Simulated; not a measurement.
# CCH3 on Ti(0001), bridge start, 2x2 cell: photoemission fingerprints, part 2 of 5

Aim: how the adsorbate changes the work function, the valence spectrum and the core levels in CCH3 on Ti(0001), bridge start, 2x2 cell.

DFT, PBE, plane-wave PAW, default files, scalar-relativistic.

So far, work function, upper face (eV): step 2 (the clean face) 4.41.

**3. Relaxing the atoms**

System of this step: Ti16H3C2. The cell holds 21 atoms: 3 H, 2 C and 16 Ti. Its edges and angles: a = 5.880 Å, b = 5.880 Å, c = 25.305 Å, α = 90.0°, β = 90.0°, γ = 60.0°. It derives from Ti. How the cell was made: adsorbate; added: CCH3; site: bridge; coverage 0.25 monolayer; cell: 2x2; on one face. Regions: ad, 5 atoms (3 H and 2 C); L1, 4 atoms (4 Ti); L2, 4 atoms (4 Ti); L3, 4 atoms (4 Ti); rest, 4 atoms (4 Ti). Vacuum lies along c.

The cut or typed positions aren't at rest, and spectra shift with geometry, so the relaxation comes first. 8 atoms are held to stand for the bulk. A dipole correction cancels the field between unlike faces.

The input, input.yaml:

```yaml
crystal:
  lattice:
    - [5.88, 0.0, 0.0]
    - [2.94, 5.0922293743, 0.0]
    - [0.0, 0.0, 25.305]
  atoms:
    - { symbol: H, position: [0.428126284, 0.0, 0.703615886] }
    - { symbol: H, position: [0.077591358, 0.174776102, 0.703615886] }
    - { symbol: H, position: [0.252964885, 0.825223898, 0.703615886] }
    - { symbol: C, position: [0.253030371, 0.0, 0.688599091] }
    - { symbol: C, position: [0.252252802, 0.0, 0.629322268] }
    - { symbol: Ti, position: [0.0, 0.0, 0.57202134] }
    - { symbol: Ti, position: [0.5, 0.0, 0.57202134] }
    - { symbol: Ti, position: [0.0, 0.5, 0.57202134] }
    - { symbol: Ti, position: [0.5, 0.5, 0.57202134] }
    - { symbol: Ti, position: [0.833333333, 0.333333333, 0.480142264] }
    - { symbol: Ti, position: [0.333333333, 0.333333333, 0.480142264] }
    - { symbol: Ti, position: [0.833333333, 0.833333333, 0.480142264] }
    - { symbol: Ti, position: [0.333333333, 0.833333333, 0.480142264] }
    - { symbol: Ti, position: [0.0, 0.0, 0.388263189] }
    - { symbol: Ti, position: [0.5, 0.0, 0.388263189] }
    - { symbol: Ti, position: [0.0, 0.5, 0.388263189] }
    - { symbol: Ti, position: [0.5, 0.5, 0.388263189] }
    - { symbol: Ti, position: [0.833333333, 0.333333333, 0.296384114] }
    - { symbol: Ti, position: [0.333333333, 0.333333333, 0.296384114] }
    - { symbol: Ti, position: [0.833333333, 0.833333333, 0.296384114] }
    - { symbol: Ti, position: [0.333333333, 0.833333333, 0.296384114] }
kpoints:
  mp_grid: { grid: [6, 6, 1] }
scf:
  occupations: { method: fermi_dirac, width: 0.05 }
  n_extra_bands: 16
hamiltonian:
  xc: pbe
  pseudopotentials: { kind: paw }
output:
  forces: true
  write_potential: true
  volumetric_format: []
efield:
  axis: 3
  dipole_correction: true
relax:
  f_tol: 0.03
  max_steps: 45
  constraints: [{ sites: [13, 14, 15, 16, 17, 18, 19, 20] }]
```

Launch:

```
$ dft run input.yaml --threads 8 --pin off --max-ram 20480MiB --backend cpu --events-out ev --progress --plain --runs-dir out
```

Numbers of over 12 decimals in the logs are rounded to 6 here.

Log:

```text
[...]
Crystal: 21 atoms, lattice volume = 757.690 Å³
Basis set: ecut = 420 eV, 14749 PW (Γ), exchange–correlation on 80×80×360 points (8 copies of the dense FFT grid, shifted against one another)
Bands: 118, of which v1, the nominal top of the filled ones, is band 102 counted from 1 (101 counted from 0)
Symmetry: 1 space group operations
[...]
k-points: 20 of 36 (time reversal used)
[...]
SCF iter   1: F=—  HF=-40537.582009 eV  |F-HF|=—  |Δ(HF+E_count)|=         —  Δρ=1.29e-2  dr2=2.83e1  ethr=1.77e-3  p=0.119 e·Å  D=2.84e-2 V/Å  ΔV_dip=-0.72 eV  dr2_dipole=1.42e1  V_vac-E_F(+/−)=3.51/4.24 eV  ⟨swp⟩=8.9  Hψ=11302  notcnv=0
[...]
SCF iter   7: F=-40537.371766 eV  HF=-40537.371767 eV  |F-HF|=9.81e-7  |Δ(HF+E_count)|=   1.50e-5  Δρ=2.18e-5  dr2=6.17e-6  ethr=1.11e-8  p=0.092 e·Å  D=2.20e-2 V/Å  ΔV_dip=-0.56 eV  dr2_dipole=4.95e-7  V_vac-E_F(+/−)=3.90/4.45 eV  ⟨swp⟩=14.6  Hψ=23655  notcnv=0
WARN: efield: at this solve's end the planar-averaged density reaches 1.27e-5 e/Å³ inside the ramp window [0.9105, 0.0895] (bound 1e-5 e/Å³); the window's nearer edge stands 5.23 Å from this solve's nearest atom along the axis. Its work functions, free energy, forces, stress, dipole, levels and responses can be off, and this figure does not tell by how much. A short vacuum, a low `basis.ecutwfc` or `basis.ecutrho_ratio` and negative occupations (`scf.occupations.method`) can put density there. See the manual's quickstart, § The vacuum guard
SCF 1 converged in 7 iterations: F = -40537.371766 eV  dr2 = 6.17e-6
[...]
relax step   1: F+E_penalty+E_count = -40537.37176572 eV  Δ(F+E_penalty+E_count) = +0.000e0 eV  max|allowed force component| = 1.330e0 eV/Å  Δτ_max = 0.0000 Å  (7 SCF iters, dr2 threshold 2.25e-5 eV, accepted)
[...]
SCF iter   1: F=—  HF=-40538.073584 eV  |F-HF|=—  |Δ(HF+E_count)|=         —  Δρ=1.38e-2  dr2=1.35e1  ethr=3.10e-3  p=0.092 e·Å  D=2.20e-2 V/Å  ΔV_dip=-0.56 eV  dr2_dipole=2.97e0  V_vac-E_F(+/−)=3.91/4.46 eV  ⟨swp⟩=5.3  Hψ=5509  notcnv=0
efield: sawtooth ramp at fractional position 0.9491 (placed anew in the vacuum of the place that an earlier solve handed on: the zero of the levels moves with the ramp), width 0.1000; the density the first Hamiltonian is built on has a dipole p = 0.092 e·Å; the dipole correction subtracts the counter field D = 2.20e-2 V/Å, which shifts the + side's vacuum level by -0.56 eV against the − side's; the planar-averaged density in the ramp window peaks in size at 8.7e-6 e/Å³
[...]
SCF iter   2: F=—  HF=-40537.805940 eV  |F-HF|=—  |Δ(HF+E_count)|=   2.68e-1  Δρ=7.38e-3  dr2=1.30e0  ethr=3.10e-3  p=0.143 e·Å  D=3.42e-2 V/Å  ΔV_dip=-0.87 eV  dr2_dipole=5.43e-3  V_vac-E_F(+/−)=3.58/4.45 eV  ⟨swp⟩=2.0  Hψ=3713  notcnv=0
[...]
SCF iter   6: F=-40537.646940 eV  HF=-40537.646991 eV  |F-HF|=5.10e-5  |Δ(HF+E_count)|=   4.81e-5  Δρ=7.96e-5  dr2=8.11e-5  ethr=4.93e-8  p=0.107 e·Å  D=2.55e-2 V/Å  ΔV_dip=-0.65 eV  dr2_dipole=2.83e-6  V_vac-E_F(+/−)=3.81/4.45 eV  ⟨swp⟩=13.9  Hψ=26228  notcnv=0
SCF 2 converged in 6 iterations: F = -40537.646940 eV  dr2 = 8.11e-5
[...]
relax step   2: F+E_penalty+E_count = -40537.64693999 eV  Δ(F+E_penalty+E_count) = -2.752e-1 eV  max|allowed force component| = 6.390e-1 eV/Å  Δτ_max = 0.1962 Å  (6 SCF iters, dr2 threshold 1.00e-4 eV, accepted)
[...]
SCF iter   1: F=—  HF=-40537.763940 eV  |F-HF|=—  |Δ(HF+E_count)|=         —  Δρ=7.10e-3  dr2=4.57e-1  ethr=1.82e-4  p=0.107 e·Å  D=2.55e-2 V/Å  ΔV_dip=-0.65 eV  dr2_dipole=2.91e-2  V_vac-E_F(+/−)=3.82/4.47 eV  ⟨swp⟩=1.9  Hψ=7789  notcnv=0
[...]
eigensolver tolerance schedule calibrated: the retry pair's looser diagonalisation under-reported the residual by θ = 0.19 (0.16/decade); ethr = c·dr2/N_el runs at the constant in force after the calibration composes with the one it found (an armed cap, an earlier calibration), c = 4.1e-2
[...]
SCF iter   2: F=—  HF=-40537.737782 eV  |F-HF|=—  |Δ(HF+E_count)|=   2.62e-2  Δρ=2.90e-3  dr2=1.15e-1  ethr=9.31e-5  p=0.144 e·Å  D=3.43e-2 V/Å  ΔV_dip=-0.87 eV  dr2_dipole=4.75e-4  V_vac-E_F(+/−)=3.59/4.45 eV  ⟨swp⟩=3.6  Hψ=5066  notcnv=0
[...]
SCF iter   7: F=-40537.714554 eV  HF=-40537.714554 eV  |F-HF|=9.90e-8  |Δ(HF+E_count)|=   2.21e-6  Δρ=1.11e-5  dr2=1.50e-6  ethr=5.19e-9  p=0.113 e·Å  D=2.70e-2 V/Å  ΔV_dip=-0.68 eV  dr2_dipole=2.43e-7  V_vac-E_F(+/−)=3.77/4.45 eV  ⟨swp⟩=13.6  Hψ=22807  notcnv=0
SCF 3 converged in 7 iterations: F = -40537.714554 eV  dr2 = 1.50e-6
relax step   3: F+E_penalty+E_count = -40537.71455389 eV  Δ(F+E_penalty+E_count) = -6.761e-2 eV  max|allowed force component| = 1.431e-1 eV/Å  Δτ_max = 0.1055 Å  (7 SCF iters, dr2 threshold 2.55e-5 eV, accepted)
[... from here on, the SCF cycles and remarks between the steps are left out ...]
relax step   4: F+E_penalty+E_count = -40537.72197280 eV  Δ(F+E_penalty+E_count) = -7.419e-3 eV  max|allowed force component| = 1.150e-1 eV/Å  Δτ_max = 0.0479 Å  (6 SCF iters, dr2 threshold 1.28e-6 eV, accepted)
relax step   5: F+E_penalty+E_count = -40537.72816644 eV  Δ(F+E_penalty+E_count) = -6.194e-3 eV  max|allowed force component| = 2.403e-1 eV/Å  Δτ_max = 0.1002 Å  (9 SCF iters, accepted)
relax step   6: F+E_penalty+E_count = -40537.75992371 eV  Δ(F+E_penalty+E_count) = -3.176e-2 eV  max|allowed force component| = 3.922e-1 eV/Å  Δτ_max = 0.1995 Å  (6 SCF iters, dr2 threshold 3.73e-5 eV, accepted)
relax step   7: F+E_penalty+E_count = -40537.82535627 eV  Δ(F+E_penalty+E_count) = -6.543e-2 eV  max|allowed force component| = 4.447e-1 eV/Å  Δτ_max = 0.1941 Å  (5 SCF iters, dr2 threshold 1.00e-4 eV, accepted)
relax step   8: F+E_penalty+E_count = -40537.90241780 eV  Δ(F+E_penalty+E_count) = -7.706e-2 eV  max|allowed force component| = 5.380e-1 eV/Å  Δτ_max = 0.1963 Å  (5 SCF iters, dr2 threshold 1.00e-4 eV, accepted)
relax step   9: F+E_penalty+E_count = -40537.97446870 eV  Δ(F+E_penalty+E_count) = -7.205e-2 eV  max|allowed force component| = 2.138e-1 eV/Å  Δτ_max = 0.2000 Å  (5 SCF iters, dr2 threshold 1.00e-4 eV, accepted)
relax step  10: F+E_penalty+E_count = -40537.99731780 eV  Δ(F+E_penalty+E_count) = -2.285e-2 eV  max|allowed force component| = 2.294e-1 eV/Å  Δτ_max = 0.2000 Å  (7 SCF iters, dr2 threshold 7.22e-6 eV, accepted)
relax step  11: F+E_penalty+E_count = -40538.00005401 eV  Δ(F+E_penalty+E_count) = -2.736e-3 eV  max|allowed force component| = 3.251e-1 eV/Å  Δτ_max = 0.1974 Å  (6 SCF iters, dr2 threshold 8.31e-6 eV, accepted)
relax step  12: F+E_penalty+E_count = -40538.01999858 eV  Δ(F+E_penalty+E_count) = -1.994e-2 eV  max|allowed force component| = 3.733e-2 eV/Å  Δτ_max = 0.1526 Å  (5 SCF iters, dr2 threshold 1.00e-4 eV, accepted)
relax step  13: F+E_penalty+E_count = -40538.02001330 eV  Δ(F+E_penalty+E_count) = -1.471e-5 eV  max|allowed force component| = 3.682e-2 eV/Å  Δτ_max = 0.0000 Å  (5 SCF iters, accepted)
relax step  14: F+E_penalty+E_count = -40538.02347434 eV  Δ(F+E_penalty+E_count) = -3.461e-3 eV  max|allowed force component| = 3.754e-2 eV/Å  Δτ_max = 0.1017 Å  (8 SCF iters, accepted)
relax step  15: F+E_penalty+E_count = -40538.02566198 eV  Δ(F+E_penalty+E_count) = -2.188e-3 eV  max|allowed force component| = 1.005e-1 eV/Å  Δτ_max = 0.1594 Å  (7 SCF iters, dr2 threshold 1.37e-6 eV, accepted)
relax step  16: F+E_penalty+E_count = -40538.02642430 eV  Δ(F+E_penalty+E_count) = -7.623e-4 eV  max|allowed force component| = 4.721e-2 eV/Å  Δτ_max = 0.0114 Å  (4 SCF iters, dr2 threshold 1.01e-5 eV, accepted)
SCF iter   1: F=—  HF=-40538.026772 eV  |F-HF|=—  |Δ(HF+E_count)|=         —  Δρ=5.37e-4  dr2=1.45e-3  ethr=1.06e-5  p=0.126 e·Å  D=3.00e-2 V/Å  ΔV_dip=-0.76 eV  dr2_dipole=1.29e-5  V_vac-E_F(+/−)=3.69/4.45 eV  ⟨swp⟩=2.4  Hψ=3809  notcnv=0
[...]
SCF iter   5: F=-40538.026545 eV  HF=-40538.026545 eV  |F-HF|=7.72e-8  |Δ(HF+E_count)|=   4.18e-8  Δρ=2.77e-6  dr2=5.18e-8  ethr=4.93e-11  p=0.126 e·Å  D=3.01e-2 V/Å  ΔV_dip=-0.76 eV  dr2_dipole=1.31e-11  V_vac-E_F(+/−)=3.69/4.45 eV  ⟨swp⟩=10.2  Hψ=18512  notcnv=0
SCF 17 converged in 5 iterations: F = -40538.026545 eV  dr2 = 5.18e-8
relax step  17: F+E_penalty+E_count = -40538.02654523 eV  Δ(F+E_penalty+E_count) = -1.209e-4 eV  max|allowed force component| = 2.133e-3 eV/Å  Δτ_max = 0.0105 Å  (5 SCF iters, accepted)
NSCF: frozen V_eff on 20 k-points
[...]
SCF converged after 5 iterations
Free energy (F): -40538.026545 eV
[...]
Internal energy: -40537.794074 eV  (E = F + TS)
E sigma→0 (E₀):  -40537.910309 eV
Entropy (-TS):   -0.232471 eV (-11.070 meV/atom)
Fermi energy:    2.787669 eV
Dipole field:    D = 0.030086 V/Å  (p = 0.125979 e·Å, saw-weighted, corrected)
Work function:   Φ+ = 3.6924 eV   Φ− = 4.4537 eV
[...]
--- Forces (eV/Å), atoms counted from 1 ---
  atom   1  H      0.00079832    -0.00016737     0.00072474
  atom   2  H     -0.00134068     0.00036512     0.00027122
  atom   3  H     -0.00039537    -0.00151131     0.00026293
  atom   4  C     -0.00135454    -0.00119162    -0.00213310
  atom   5  C      0.00036853    -0.00012046     0.00124635
  atom   6  Ti     0.00047857    -0.00080995     0.00026307
  atom   7  Ti    -0.00100373    -0.00014597     0.00120350
  atom   8  Ti     0.00071826     0.00015757    -0.00068596
  atom   9  Ti    -0.00030999     0.00103793     0.00037397
  atom  10  Ti     0.00081815     0.00070931    -0.00061430
  atom  11  Ti    -0.00133552     0.00169171    -0.00005902
  atom  12  Ti     0.00137202    -0.00196327    -0.00051965
  atom  13  Ti    -0.00120116    -0.00079418     0.00018984
  atom  14  Ti    -0.06210740     0.03637895    -0.60135146
  atom  15  Ti     0.06322152     0.03686217    -0.60329131
  atom  16  Ti     0.00030366     0.00033683    -0.55114647
  atom  17  Ti     0.00048088    -0.07134677    -0.60067543
  atom  18  Ti    -0.00591544    -0.00334768     0.59082759
  atom  19  Ti     0.00622601    -0.00337203     0.59085494
  atom  20  Ti     0.00015233     0.00724459     0.59097299
  atom  21  Ti     0.00010559     0.00015309     0.58324589
  max |Σ_I F_I| component: 1.67e-4 eV/Å
--- Band table (eV; the first three rows and the last of 20) ---
  k-point 0: bands = [... 98 lower, 2.9785, 2.9793, 3.0422, 3.2220, 3.2927, 3.3657, 3.3663, 3.4712, ... 12 higher]
  k-point 1: bands = [... 98 lower, 2.9399, 2.9405, 2.9657, 3.0997, 3.1397, 3.2488, 3.2733, 3.3205, ... 12 higher]
  k-point 2: bands = [... 98 lower, 2.7053, 2.7565, 2.7712, 2.8179, 2.9166, 2.9656, 2.9722, 3.0064, ... 12 higher]
  k-point 19: bands = [... 98 lower, 2.3948, 2.4830, 2.5081, 2.6440, 2.7160, 2.7729, 2.8591, 2.8929, ... 12 higher]
--- Relaxed structure (17 steps of the walk, 17 accepted, 0 SCFs on fresh bases) ---
  F+E_penalty+E_count = -40538.02654523 eV   max|allowed force component| = 2.133e-3 eV/Å
  atoms:
    - { symbol: H, position: [0.434250, -0.063516, 0.698973] }
    - { symbol: H, position: [0.133165, -0.063959, 0.699337] }
    - { symbol: H, position: [0.434753, 0.634908, 0.699488] }
    - { symbol: C, position: [0.333908, -0.164668, 0.682868] }
    - { symbol: C, position: [0.333410, -0.166232, 0.623040] }
    - { symbol: Ti, position: [0.011897, -0.00562794, 0.571216] }
    - { symbol: Ti, position: [0.494193, -0.00557982, 0.571177] }
    - { symbol: Ti, position: [5.1746512939598865e-5, 0.500263, 0.569457] }
    - { symbol: Ti, position: [0.494129, 0.512177, 0.571234] }
    - { symbol: Ti, position: [0.833340, 0.333533, 0.483748] }
    - { symbol: Ti, position: [0.333453, 0.333580, 0.483742] }
    - { symbol: Ti, position: [0.833372, 0.833607, 0.483741] }
    - { symbol: Ti, position: [0.333403, 0.833583, 0.481408] }
    - { symbol: Ti, position: [0.0, 0.0, 0.388263189] }
    - { symbol: Ti, position: [0.500000, 0.0, 0.388263189] }
    - { symbol: Ti, position: [5.551115123125783e-17, 0.5, 0.388263189] }
    - { symbol: Ti, position: [0.500000, 0.5, 0.388263189] }
    - { symbol: Ti, position: [0.833333, 0.333333333, 0.296384] }
    - { symbol: Ti, position: [0.333333, 0.333333333, 0.296384] }
    - { symbol: Ti, position: [0.833333, 0.833333, 0.296384] }
    - { symbol: Ti, position: [0.333333333, 0.833333, 0.296384] }
```

Wall time 2 min (8 threads of AMD EPYC 9R45, shared host); peak memory 3.9 GiB.

The steps of the relaxation:

```csv
step,energy less that of the first step (eV),largest force component (eV/Å)
1,0.0000,1.3298
2,-0.2752,0.6390
3,-0.3428,0.1431
4,-0.3502,0.1150
5,-0.3564,0.2403
6,-0.3882,0.3922
7,-0.4536,0.4447
8,-0.5307,0.5380
9,-0.6027,0.2138
10,-0.6256,0.2294
11,-0.6283,0.3251
12,-0.6482,0.0373
13,-0.6482,0.0368
14,-0.6517,0.0375
15,-0.6539,0.1005
16,-0.6547,0.0472
17,-0.6548,0.0021
```

The atoms that moved most (Å):

```csv
atom,dx,dy,dz,length
H2,-0.375,-1.216,-0.108,1.277
H3,0.509,-0.969,-0.104,1.100
C5,-0.012,-0.846,-0.159,0.861
C4,-0.009,-0.839,-0.145,0.851
H1,-0.151,-0.323,-0.117,0.376
Ti10,0.001,0.001,0.091,0.091
Ti11,0.001,0.001,0.091,0.091
Ti12,0.001,0.001,0.091,0.091
```

This step gave:

```yaml
free_energy: -40538.0265 eV
energy_at_zero_smearing: -40537.9103 eV
smearing_term_ts: 0.2325 eV
fermi_energy: 2.788 eV
symmetry_operations: 1
work_function_upper_face: 3.692 eV
work_function_lower_face: 4.454 eV
```

The relaxation ends 31 meV an atom lower, with a largest force component of 0.0021 eV/Å on the free atoms. For the work function, upper face, step 2 gave 4.41 eV; this run, with 21 atoms, gives 3.69 eV (-16 %).

[end of part 2 of 5]

[Logs are printed without paths, hosts, clocks, repeated set-up lines and the standing remarks that a program may print on its own settings, such as how far it seeks lower states.]

[Hosts, paths, dates, database ids (printed as entryN), source tags and the programs' standing remarks are cut or masked in the printed files.]

[Maps of the electrostatic potential energy from the program leave out the sawtooth potential of an applied field or a dipole correction, so their vacuum need not be flat; work functions include it.]
